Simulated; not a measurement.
# Ionisation potential and electron affinity of WS2 (2H monolayer)

Aim: where the band edges of WS2 (2H monolayer) lie below the vacuum, level by level.

Method: density functionals and G0W0, plane waves, PAW, Coulomb interaction cut off across the vacuum.

## (1) The starting structure

The cell holds 3 atoms: 1 W and 2 S. Cell: a = 3.124 Å, b = 3.124 Å, c = 29.500 Å, α = 90.0°, β = 90.0°, γ = 120.0°. Vacuum lies along c.

The structure was relaxed with PBEsol-D3(BJ). The runs that relaxed it are not among those shown. Spin-orbit coupling is left out unless a step names it. The default PAW set here is soft_1. Its files were made with PBE; for other functionals the partial waves and projectors stay those of PBE. The Coulomb interaction is cut off across the vacuum.

## (2) PBEsol, 9×9×1 mesh

Levels along a band path, at the cheap level, show where the edges lie and whether the meshes to come will hold them.

This step: DFT, PBEsol, plane waves, PAW.

The input, input.yaml:

```yaml
crystal:
  lattice:
    - [3.1238732763, 0.0, 0.0]
    - [-1.5619366381, 2.7053536155, 0.0]
    - [0.0, 0.0, 29.5]
  atoms:
    - { symbol: W, position: [0.3333333333, 0.6666666667, 0.5] }
    - { symbol: S, position: [0.6666666667, 0.3333333333, 0.5533090609] }
    - { symbol: S, position: [0.6666666667, 0.3333333333, 0.4466909391] }
  periodic: [true, true, false]
kpoints:
  mp_grid: { grid: [9, 9, 1] }
  band_path:
    path:
      - [0, 0, 0]
      - [0.5, 0, 0]
      - [0.3333333333333, 0.3333333333333, 0]
      - [0, 0, 0]
    npoints: 10
hamiltonian:
  xc: pbesol
  pseudopotentials: { kind: paw, paw: { folder: "./paw" } }
scf:
  occupations: { method: fermi_dirac, width: 0.02 }
  n_extra_bands: 5
output:
  eigenvalues: true
  write_density: true
  write_potential: true
  elf: true
  volumetric_format: npy
```

On the command line:

```
$ dft run input.yaml --threads 3 --pin off --max-ram 92160MiB --backend cuda --events-out ev --progress --plain --runs-dir out --devices 1 --max-vram 13GiB
```

Numbers of over 12 decimals in the logs are rounded to 6 here.

What it wrote:

```text
Warning: <dir> the record states the generating functional pbe (its physics header spells it `PBE`), which answers neither for hamiltonian.xc's functional nor for the pbesol family's — results may be inconsistent (PPs are generated against a specific XC)
Warning: <dir> the record states the generating functional pbe (its physics header spells it `PBE`), which answers neither for hamiltonian.xc's functional nor for the pbesol family's — results may be inconsistent (PPs are generated against a specific XC)
scf.n_extra_bands = 5 over 13 filled bands (N_el = 26.0): the run solves 18 bands
GPUs: using 1 of 1 available (devices: 1).
Engine: dft, x86_64-unknown-linux-gnu
Pseudopotentials: kind: paw
Pseudopotential: W, paw, valence charge 14, recommended cutoff 420 eV (normal), <dir>
Pseudopotential: S, paw, valence charge 6, recommended cutoff 420 eV (normal), <dir>
Functional definition: PBEsol
  exchange = pbesol_x
  correlation = pbesol_c
device memory: the entry about to start is reckoned to put 1.6 GiB on a device that reports 64.5 GiB free (of which the cap on the GPU budget leaves the run 13.0 GiB)
GPU FFT provider: cuFFT
GPU libraries: cuBLAS 13.8.2, cuFFT 12.4.0, cuSOLVER 12.3.4
Crystal: 3 atoms, lattice volume = 249.310 Å³
Basis set: ecut = 420 eV, 4827 PW (Γ)
Bands: 18, of which v1, the nominal top of the filled ones, is band 13 counted from 1 (12 counted from 0)
Symmetry: 12 space group operations
Space group: P-6m2 (ITA 187), of the structure as read, at distance tolerance 6.3e-5 Å
k-points: 12 of 81 (time reversal used)
Non-local potential: W, projectors of the file, l = 0: 3, l = 1: 2, l = 2: 2, l = 3: 1
Non-local potential: S, projectors of the file, l = 0: 2, l = 1: 2, l = 2: 1
PAW form: soft (Blöchl's): semilocal exchange-correlation on the pseudo side does not see the compensation charge
PAW frozen core: W, regenerated for the run's functional, and the local potential with it (the file was generated under x = pbe(κ = 0.804, μ = 0.219515), c = pbe(β = 0.066725))
PAW frozen core: S, regenerated for the run's functional, and the local potential with it (the file was generated under x = pbe(κ = 0.804, μ = 0.219515), c = pbe(β = 0.066725))
PAW one-centre angular grid: W, 590 points (default); XC on 64 Gauss nodes
PAW one-centre angular grid: S, 110 points (default); XC on 64 Gauss nodes
Initial density: superposition of atomic densities (neutral atoms: chi_scale 0, normalization atom)
Initial wavefunctions: pseudopotential atomic-orbital guess
GPU buffer pool allocated for 115200 grid points (all kernels)
GPU transforms: local potential and band sums: pruned to the plane-wave sphere, on 24×24×200
Functional: x = pbesol(κ = 0.804, μ = 0.123457), c = pbesol(β = 0.046)
SCF iter   1: F=—  HF=-12030.508821 eV  |F-HF|=—  |Δ(HF+E_count)|=         —  Δρ=2.07e-2  dr2=1.29e0  ethr=3.10e-3  ⟨swp⟩=19.8  Hψ=2639  notcnv=0
preconditioner: auto → none  [insulator: Δε(μ)=2.007 eV  Ē_g=9.815 eV  σ=0.020 eV  W_gap=1.00  n_scr=16 (ndim 8)  ℏωp=10.0 eV  f_vac=0.756  D(μ)=0.00/eV (n_scr^D=0)  ε∞_Penn≈2.0]
SCF iter   2: F=—  HF=-12030.094964 eV  |F-HF|=—  |Δ(HF+E_count)|=   4.14e-1  Δρ=8.09e-3  dr2=1.20e-1  ethr=3.10e-3  ⟨swp⟩=5.0  Hψ=684  notcnv=0  defer=12
SCF iter   3: F=—  HF=-12030.087226 eV  |F-HF|=—  |Δ(HF+E_count)|=   7.74e-3  Δρ=4.86e-3  dr2=1.36e-1  ethr=4.62e-4  ⟨swp⟩=4.1  Hψ=518  notcnv=0  defer=12
SCF iter   4: F=—  HF=-12030.074794 eV  |F-HF|=—  |Δ(HF+E_count)|=   1.24e-2  Δρ=3.41e-3  dr2=6.33e-2  ethr=4.62e-4  ⟨swp⟩=4.0  Hψ=485  notcnv=0  defer=12
SCF iter   5: F=—  HF=-12030.066250 eV  |F-HF|=—  |Δ(HF+E_count)|=   8.54e-3  Δρ=1.66e-3  dr2=1.72e-2  ethr=2.43e-4  ⟨swp⟩=2.1  Hψ=257  notcnv=0  defer=12
SCF iter   6: F=—  HF=-12030.064617 eV  |F-HF|=—  |Δ(HF+E_count)|=   1.63e-3  Δρ=2.34e-4  dr2=1.03e-4  ethr=6.61e-5  ⟨swp⟩=4.0  Hψ=430  notcnv=0  defer=12
SCF iter   7: F=—  HF=-12030.064686 eV  |F-HF|=—  |Δ(HF+E_count)|=   6.85e-5  Δρ=1.46e-4  dr2=1.22e-4  ethr=3.96e-7  ⟨swp⟩=4.1  Hψ=539  notcnv=0  defer=12
SCF iter   8: F=—  HF=-12030.064686 eV  |F-HF|=—  |Δ(HF+E_count)|=   6.85e-7  Δρ=3.49e-5  dr2=6.61e-6  ethr=3.96e-7  ⟨swp⟩=3.3  Hψ=326  notcnv=0  defer=12
SCF iter   9: F=—  HF=-12030.064811 eV  |F-HF|=—  |Δ(HF+E_count)|=   1.24e-4  Δρ=1.16e-5  dr2=9.97e-7  ethr=2.54e-8  ⟨swp⟩=3.4  Hψ=459  notcnv=0  defer=12
SCF iter  10: F=—  HF=-12030.064811 eV  |F-HF|=—  |Δ(HF+E_count)|=   1.72e-7  Δρ=4.65e-6  dr2=1.00e-7  ethr=3.83e-9  ⟨swp⟩=3.0  Hψ=388  notcnv=0  defer=12
SCF iter  11: F=-12030.064811 eV  HF=-12030.064811 eV  |F-HF|=9.96e-9  |Δ(HF+E_count)|=   1.76e-8  Δρ=1.62e-6  dr2=1.12e-8  ethr=3.85e-10  ⟨swp⟩=16.2  Hψ=970  notcnv=0
SCF 1 converged in 11 iterations: F = -12030.064811 eV  dr2 = 1.12e-8
[...]
device memory: the entry about to start is reckoned to put 1.6 GiB on a device that reports 57.7 GiB free (of which the cap on the GPU budget leaves the run 13.0 GiB)
NSCF: frozen V_eff on 31 k-points, pencils in batches of 32, up to order 80
WARN: The output density's exchange-correlation potential varies sharply where the density is thin. Do not read a vacuum level from v_tot or v_xc, or from such a field of the output density. On a cell that repeats whose density bears no net charge and no dipole along the vacuum's axis use v_es (v_loc + v_h of the components); under efield.dipole_correction with no amplitude use v_es + v_field, which holds any externa [...]
SCF converged after 11 iterations
Free energy (F): -12030.064811 eV
Harris-Foulkes:  -12030.064811 eV  (|F-HF|=9.96e-9)
Internal energy: -12030.064811 eV  (E = F + TS)
E sigma→0 (E₀):  -12030.064811 eV
Fermi energy:    -4.698739 eV
--- Per-component energies (eV) ---
  E_band       = -622.911574
  E_kinetic    = 635.919401
  E_local      = -44519.928944  (includes V_loc(G=0)·N_el)
  E_nonlocal   = 46.871512
  E_hartree    = 21897.843627
  E_xc         = -443.113620
  E_vxc        = -397.829578  (∫ρ·V_xc dr)
  E_paw        = -9635.783228  (= ΣΔE_a)
  E_vpaw       = -183.641005  (= ΣTr[D̂ρ^β])
  E_aug_tail   = 0.000154  (compensation charges beyond the density's cutoff)
  E_ewald      = 19987.780531
  E_core_change = 0.345757  (= ΣΔE_core)
  E_smearing   = -0.000000  (= −TS)
  E_closure    = -0.000000  (closes the sum)
  Σ components = -12030.064811   (vs F -12030.064811, Δ=0.00e0)
--- Band table (eV; the first three rows and the last of 12) ---
  k-point 0: bands = [... 9 lower, -7.9774, -7.2314, -7.2314, -5.9253, -2.6663, -2.6663, -2.5077, -2.5077, ... 1 higher]
  k-point 1: bands = [... 9 lower, -8.3194, -7.5600, -7.0566, -6.0106, -3.0238, -2.8174, -2.6966, -2.2845, ... 1 higher]
  k-point 2: bands = [... 9 lower, -8.2136, -7.7713, -7.3023, -6.5022, -3.4496, -2.9966, -2.5730, -1.5669, ... 1 higher]
  k-point 11: bands = [... 9 lower, -9.6232, -9.0722, -8.1697, -5.7114, -3.6750, -2.4573, -1.5082, 0.1725, ... 1 higher]
```

It took 18 s on 1 × NVIDIA H100 80GB HBM3 (shared by 6 runs) with 3 threads of AMD EPYC 7R13 (Zen 3), shared host; peak memory 0.93 GiB.

The column dr2 measures how far the density is from self-consistency, as an energy; F and HF (Harris–Foulkes) agree once it is small.

This step gave:

* filled bands: 13
* gap: 1.990 eV
* valence top at: K
* conduction bottom at: k = (0.167, 0.167, 0.000)
* least direct gap: 2.036 eV
* cell height: 29.5 Å
* thickness between outer atoms: 3.145 Å
* ionisation potential (top face): 5.711 eV
* electron affinity (top face): 3.721 eV

The gap is indirect, with the least direct gap 0.05 eV higher.

The planar mean of the electrostatic potential energy by height above the sheet's middle:

height above the sheet's middle (Å), planar mean of the electrostatic potential energy (eV) and a bar from the least value:
```
       -5        0.0 ##############################
       -4        0.0 ##############################
       -3       -0.6 #############################
       -2      -11.2 ##############
       -1      -13.0 ###########
        0      -20.9 
        1      -13.0 ###########
        2      -11.2 ##############
        3       -0.6 #############################
        4        0.0 ##############################
        5        0.0 ##############################
```

## (3) HSE06, 9×9×1 mesh

HSE06 mixes in a quarter of exact exchange at short range. Exchange couples all pairs of k points, which makes a full band path dear, so levels are read on the mesh and at chosen points.

This step: DFT, HSE06, plane waves, PAW.

input.yaml, the sections that differ from step 2:

```yaml
kpoints:
  mp_grid: { grid: [9, 9, 1] }
  band_path:
    path:
      - [0.0, 0.0, 0.0]
      - [0.5, 0.0, 0.0]
      - [0.3333333333, 0.3333333333, 0.0]
      - [0.1666666667, 0.1666666667, 0.0]
    npoints: 1
hamiltonian:
  xc: hse06
  pseudopotentials: { kind: paw, paw: { folder: "./paw" } }
scf:
  occupations: { method: fixed }
  n_extra_bands: 5
# crystal, output: as in step 2
```

What it wrote:

```text
[...]
GPUs: using 1 of 1 available (devices: 1).
[...]
davidson cushion auto → on  (no smearing: the cushion is to keep the highest requested band from converging to the state above it; pin scf.eigensolver.cushion to override)
[...]
GPU FFT provider: cuFFT
GPU libraries: cuBLAS 13.8.2, cuFFT 12.4.0, cuSOLVER 12.3.4
Crystal: 3 atoms, lattice volume = 249.310 Å³
Basis set: ecut = 420 eV, 4827 PW (Γ)
Bands: 18, of which v1, the nominal top of the filled ones, is band 13 counted from 1 (12 counted from 0)
[... 1 set-up line left out ...]
[...]
k-points: 12 of 81 (time reversal used)
[...]
GPU buffer pool allocated for 115200 grid points (all kernels)
[...]
iter 1 solved again at ethr=5.30e-3 eV; its pass at ethr=1.00e-1 eV (dr2=1.38e0 eV) is discarded
[...]
NSCF: frozen V_eff on 4 k-points
[...]
hybrid SCF converged: 2 outer / 8 inner (+6 warm-up), last move |dexx| = 2.08e-7 eV, tail = 1.95e-7 eV
Stability not checked: this state was not tested for a lower state beside it, because the functional holds exact exchange (a hybrid, or Hartree-Fock), whose exchange loop this test does not read (fock_operator; see scf.lower_state_search)
Free energy (F): -12194.491037 eV
Frozen-core exchange: fock
[...]
Internal energy: -12194.491037 eV  (E = F + TS)
E sigma→0 (E₀):  -12194.491037 eV
Fermi energy:    -6.067873 eV
[...]
--- Band table (eV; the first three rows and the last of 12) ---
  k-point 0: bands = [... 9 lower, -8.7427, -7.8182, -7.8182, -6.3175, -2.2839, -2.2839, -2.1742, -2.1742, ... 1 higher]
  k-point 1: bands = [... 9 lower, -9.0846, -8.1825, -7.7072, -6.4277, -2.7261, -2.4250, -2.3827, -1.8632, ... 1 higher]
  k-point 2: bands = [... 9 lower, -8.9176, -8.4887, -8.0154, -6.9837, -3.1805, -2.7047, -2.1532, -1.0660, ... 1 higher]
  k-point 11: bands = [... 9 lower, -10.5917, -9.9251, -9.0011, -6.0679, -3.5061, -1.9952, -1.0460, 0.8662, ... 1 higher]
  the weakly bound empty levels are not read free of the cell's end (exact_exchange)
```

It took 26 s on 1 × NVIDIA H100 80GB HBM3 (shared by 6 runs) with 3 threads; peak memory 1.5 GiB; 22 s of CPU time.

Numbers from this step:

```yaml
gap: 2.562 eV
valence_top_at: K
conduction_bottom_at: K
least_direct_gap: 2.562 eV
cell_height: 29.5 Å
thickness_between_outer_atoms: 3.145 Å
ionisation_potential_top_face: 6.068 eV
electron_affinity_top_face: 3.506 eV
exact_exchange_fraction: 0.25
```

The gap stands +0.57 eV against PBEsol, and the conduction bottom moves to (0.333, 0.333, 0.000).

## (4) G0W0@PBEsol, 213 bands, 9×9×1 mesh

Now the one-shot GW correction: screening in the RPA, then the self-energy of the levels asked for.

This step: G0W0 on PBEsol, plane waves, PAW.

The input, input.yaml:

```yaml
crystal:
  lattice:
    - [3.1238732763, 0.0, 0.0]
    - [-1.5619366381, 2.7053536155, 0.0]
    - [0.0, 0.0, 29.5]
  atoms:
    - { symbol: W, position: [0.3333333333, 0.6666666667, 0.5] }
    - { symbol: S, position: [0.6666666667, 0.3333333333, 0.5533090609] }
    - { symbol: S, position: [0.6666666667, 0.3333333333, 0.4466909391] }
  periodic: [true, true, false]
kpoints:
  mp_grid: { grid: [9, 9, 1] }
hamiltonian:
  xc: pbesol
  pseudopotentials: { kind: paw, paw: { folder: "./paw" } }
scf:
  occupations: { method: fixed }
gw:
  n_empty_bands: 200
  ecut_chi: 50
  qp_bands: [v2, c2]
  qp_kpoints: band_edges
  screening: { model: contour_deformation }
```

What it wrote:

```text
[...]
GPUs: using 1 of 1 available (devices: 1).
[...]
GPU FFT provider: cuFFT
GPU libraries: cuBLAS 13.8.2, cuFFT 12.4.0, cuSOLVER 12.3.4
Crystal: 3 atoms, lattice volume = 249.310 Å³
Basis set: ecut = 420 eV, 4827 PW (Γ)
Bands: 17, of which v1, the nominal top of the filled ones, is band 13 counted from 1 (12 counted from 0)
[... 1 set-up line left out ...]
[...]
1    15     -2.8174   -13.6234    -3.7783   -18.3944  0.7542    -1.7995    -1.8247  root
[...]
11    12     -8.1697   -19.9260     2.9847   -16.7075  0.7134    -8.4053    -8.4034  root
    11    13     -5.7115   -18.8300     0.6813   -18.2487  0.7527    -5.6116    -5.6114  root
    11    14     -3.6750   -15.8369    -3.2917   -20.1140  0.7545    -2.6682    -2.6896  root
    11    15     -2.4573   -12.0199    -4.0112   -16.9699  0.7519    -1.4941    -1.5185  root
[key lines of the parts left out:]
SCF converged after 11 iterations
Free energy (F): -12030.064811 eV
Fermi energy:    -5.711453 eV
```

Elapsed: 23 s, on 1 × NVIDIA H100 80GB HBM3 (shared by 6 runs) with 3 threads; peak memory 1.4 GiB; 22 s of CPU time.

This step gave:

| Item | Value |
| --- | --- |
| bands summed | 213 |
| plane waves in the screening matrix | 197 |
| G0W0 gap on the mesh | 2.833 eV |
| k of the valence top | 0.3333, 0.3333, 0 |
| k of the conduction bottom | 0.1111, 0.2222, 0 |
| starting gap on the mesh | 2.036 eV |
| least direct G0W0 gap on the computed points | 2.922 eV |

The gap on the mesh goes from 2.04 eV to 2.83 eV, a correction of +0.80 eV, though a band edge has moved to another state. The start differs from the 1.99 eV found before because this mesh misses an edge.

## (5) G0W0@PBEsol, 496 bands, 9×9×1 mesh

Bands and screening cutoff are moved together, since each hides the error of the other.

input.yaml: that of step 4 with these lines changed.

```diff
@@ -17,5 +17,6 @@
   occupations: { method: fixed }
+  convergence: { dr2_threshold: 1.0e-10 }
 gw:
-  n_empty_bands: 200
-  ecut_chi: 50
+  n_empty_bands: 483
+  ecut_chi: 90.0
   qp_bands: [v2, c2]
```

What it wrote:

```text
[...]
GPUs: using 1 of 1 available (devices: 1).
[...]
GPU FFT provider: cuFFT
GPU libraries: cuBLAS 13.8.2, cuFFT 12.4.0, cuSOLVER 12.3.4
Crystal: 3 atoms, lattice volume = 249.310 Å³
Basis set: ecut = 420 eV, 4827 PW (Γ)
Bands: 17, of which v1, the nominal top of the filled ones, is band 13 counted from 1 (12 counted from 0)
[... 1 set-up line left out ...]
[...]
1    15     -2.8174   -13.6234    -4.0558   -18.3944  0.7488    -2.0903    -2.1023  root
[...]
11    12     -8.1697   -19.9260     2.7076   -16.7075  0.7087    -8.6897    -8.6804  root
    11    13     -5.7115   -18.8300     0.3965   -18.2487  0.7475    -5.8968    -5.8963  root
    11    14     -3.6750   -15.8369    -3.5967   -20.1140  0.7482    -2.9853    -2.9946  root
    11    15     -2.4573   -12.0199    -4.2399   -16.9699  0.7474    -1.7342    -1.7473  root
[key lines of the parts left out:]
SCF converged after 12 iterations
Free energy (F): -12030.064811 eV
Fermi energy:    -5.711457 eV
```

Elapsed: 58 s, on 1 × NVIDIA H100 80GB HBM3 (shared by 6 runs) with 3 threads; peak memory 2.1 GiB.

Numbers from this step:

```yaml
bands_summed: 496
plane_waves_in_the_screening_matrix: 519
g0w0_gap_on_the_mesh: 2.861 eV
k_of_the_valence_top: 0.3333, 0.3333, 0
k_of_the_conduction_bottom: 0.1111, 0.2222, 0
starting_gap_on_the_mesh: 2.036 eV
least_direct_g0w0_gap_on_the_computed_points: 2.902 eV
```

Against the run with 9×9×1 mesh, 200 empty bands, screening to 50 eV, the gap moves by +0.03 eV.

## (6) Edges on one scale

Energies in eV below the vacuum level of the top face. Times are wall times on 1 × NVIDIA H100 80GB HBM3 (shared by 6 runs) with 3 threads of AMD EPYC 7R13 (Zen 3), shared host, good to a factor of about two.

```csv
level,mesh,ionisation potential,electron affinity,difference,time
PBEsol,9×9×1,5.71,3.72,1.99,18 s
HSE06,9×9×1,6.07,3.51,2.56,26 s
"G0W0@PBEsol, 213 bands",9×9×1,5.61,2.78,2.83,23 s
"G0W0@PBEsol, 496 bands",9×9×1,5.90,3.04,2.86,58 s
```

## (7) What came out

| Quantity | Value |
| --- | --- |
| PBEsol | IP 5.71 eV, EA 3.72 eV |
| HSE06 | IP 6.07 eV, EA 3.51 eV |
| G0W0@PBEsol, 496 bands (short of the band limit) | IP 5.90 eV, EA 3.04 eV |
| estimated G0W0 limit | IP 6.11 eV, EA 3.23 eV |
| known limits | not at the basis limit; coarse mesh for a sheet; no spin-orbit coupling |

What this shows: From 213 to 496 bands the ionisation potential grows by +0.28 eV while the gap changes by +0.03 eV. A line in one over the bands estimates limits of 6.11 eV and 3.23 eV. The 9×9×1 mesh misses a band edge: over a band path and the mesh of a run apart the PBEsol gap is 1.99 eV, so the G0W0 gap over the zone may lie about 0.05 eV below its value on the mesh. Absolute G0W0 levels, the valence edge above all, usually converge more slowly with bands than the gap, and all values hold for this one mesh. The mesh in the plane is coarse for a sheet; gap and any exciton binding can still move on denser ones. The many-body steps are scalar-relativistic: spin-orbit coupling is not in them.

[Paths, hosts, dates, memory and timing lines, banners, echoed tables and standing remarks are left out of the program output.]

[Logs are printed without paths, hosts, clocks, repeated set-up lines and the standing remarks that a program may print on its own settings, such as how far it seeks lower states.]

[Runs of the session that timed out or met a known fault of the program may be left out.]

[Cells called generated may have been cut or substituted from an entry of the Crystallography Open Database or the Materials Project.]

[Hosts, paths, dates, database ids (printed as entryN), source tags and the programs' standing remarks are cut or masked in the printed files.]
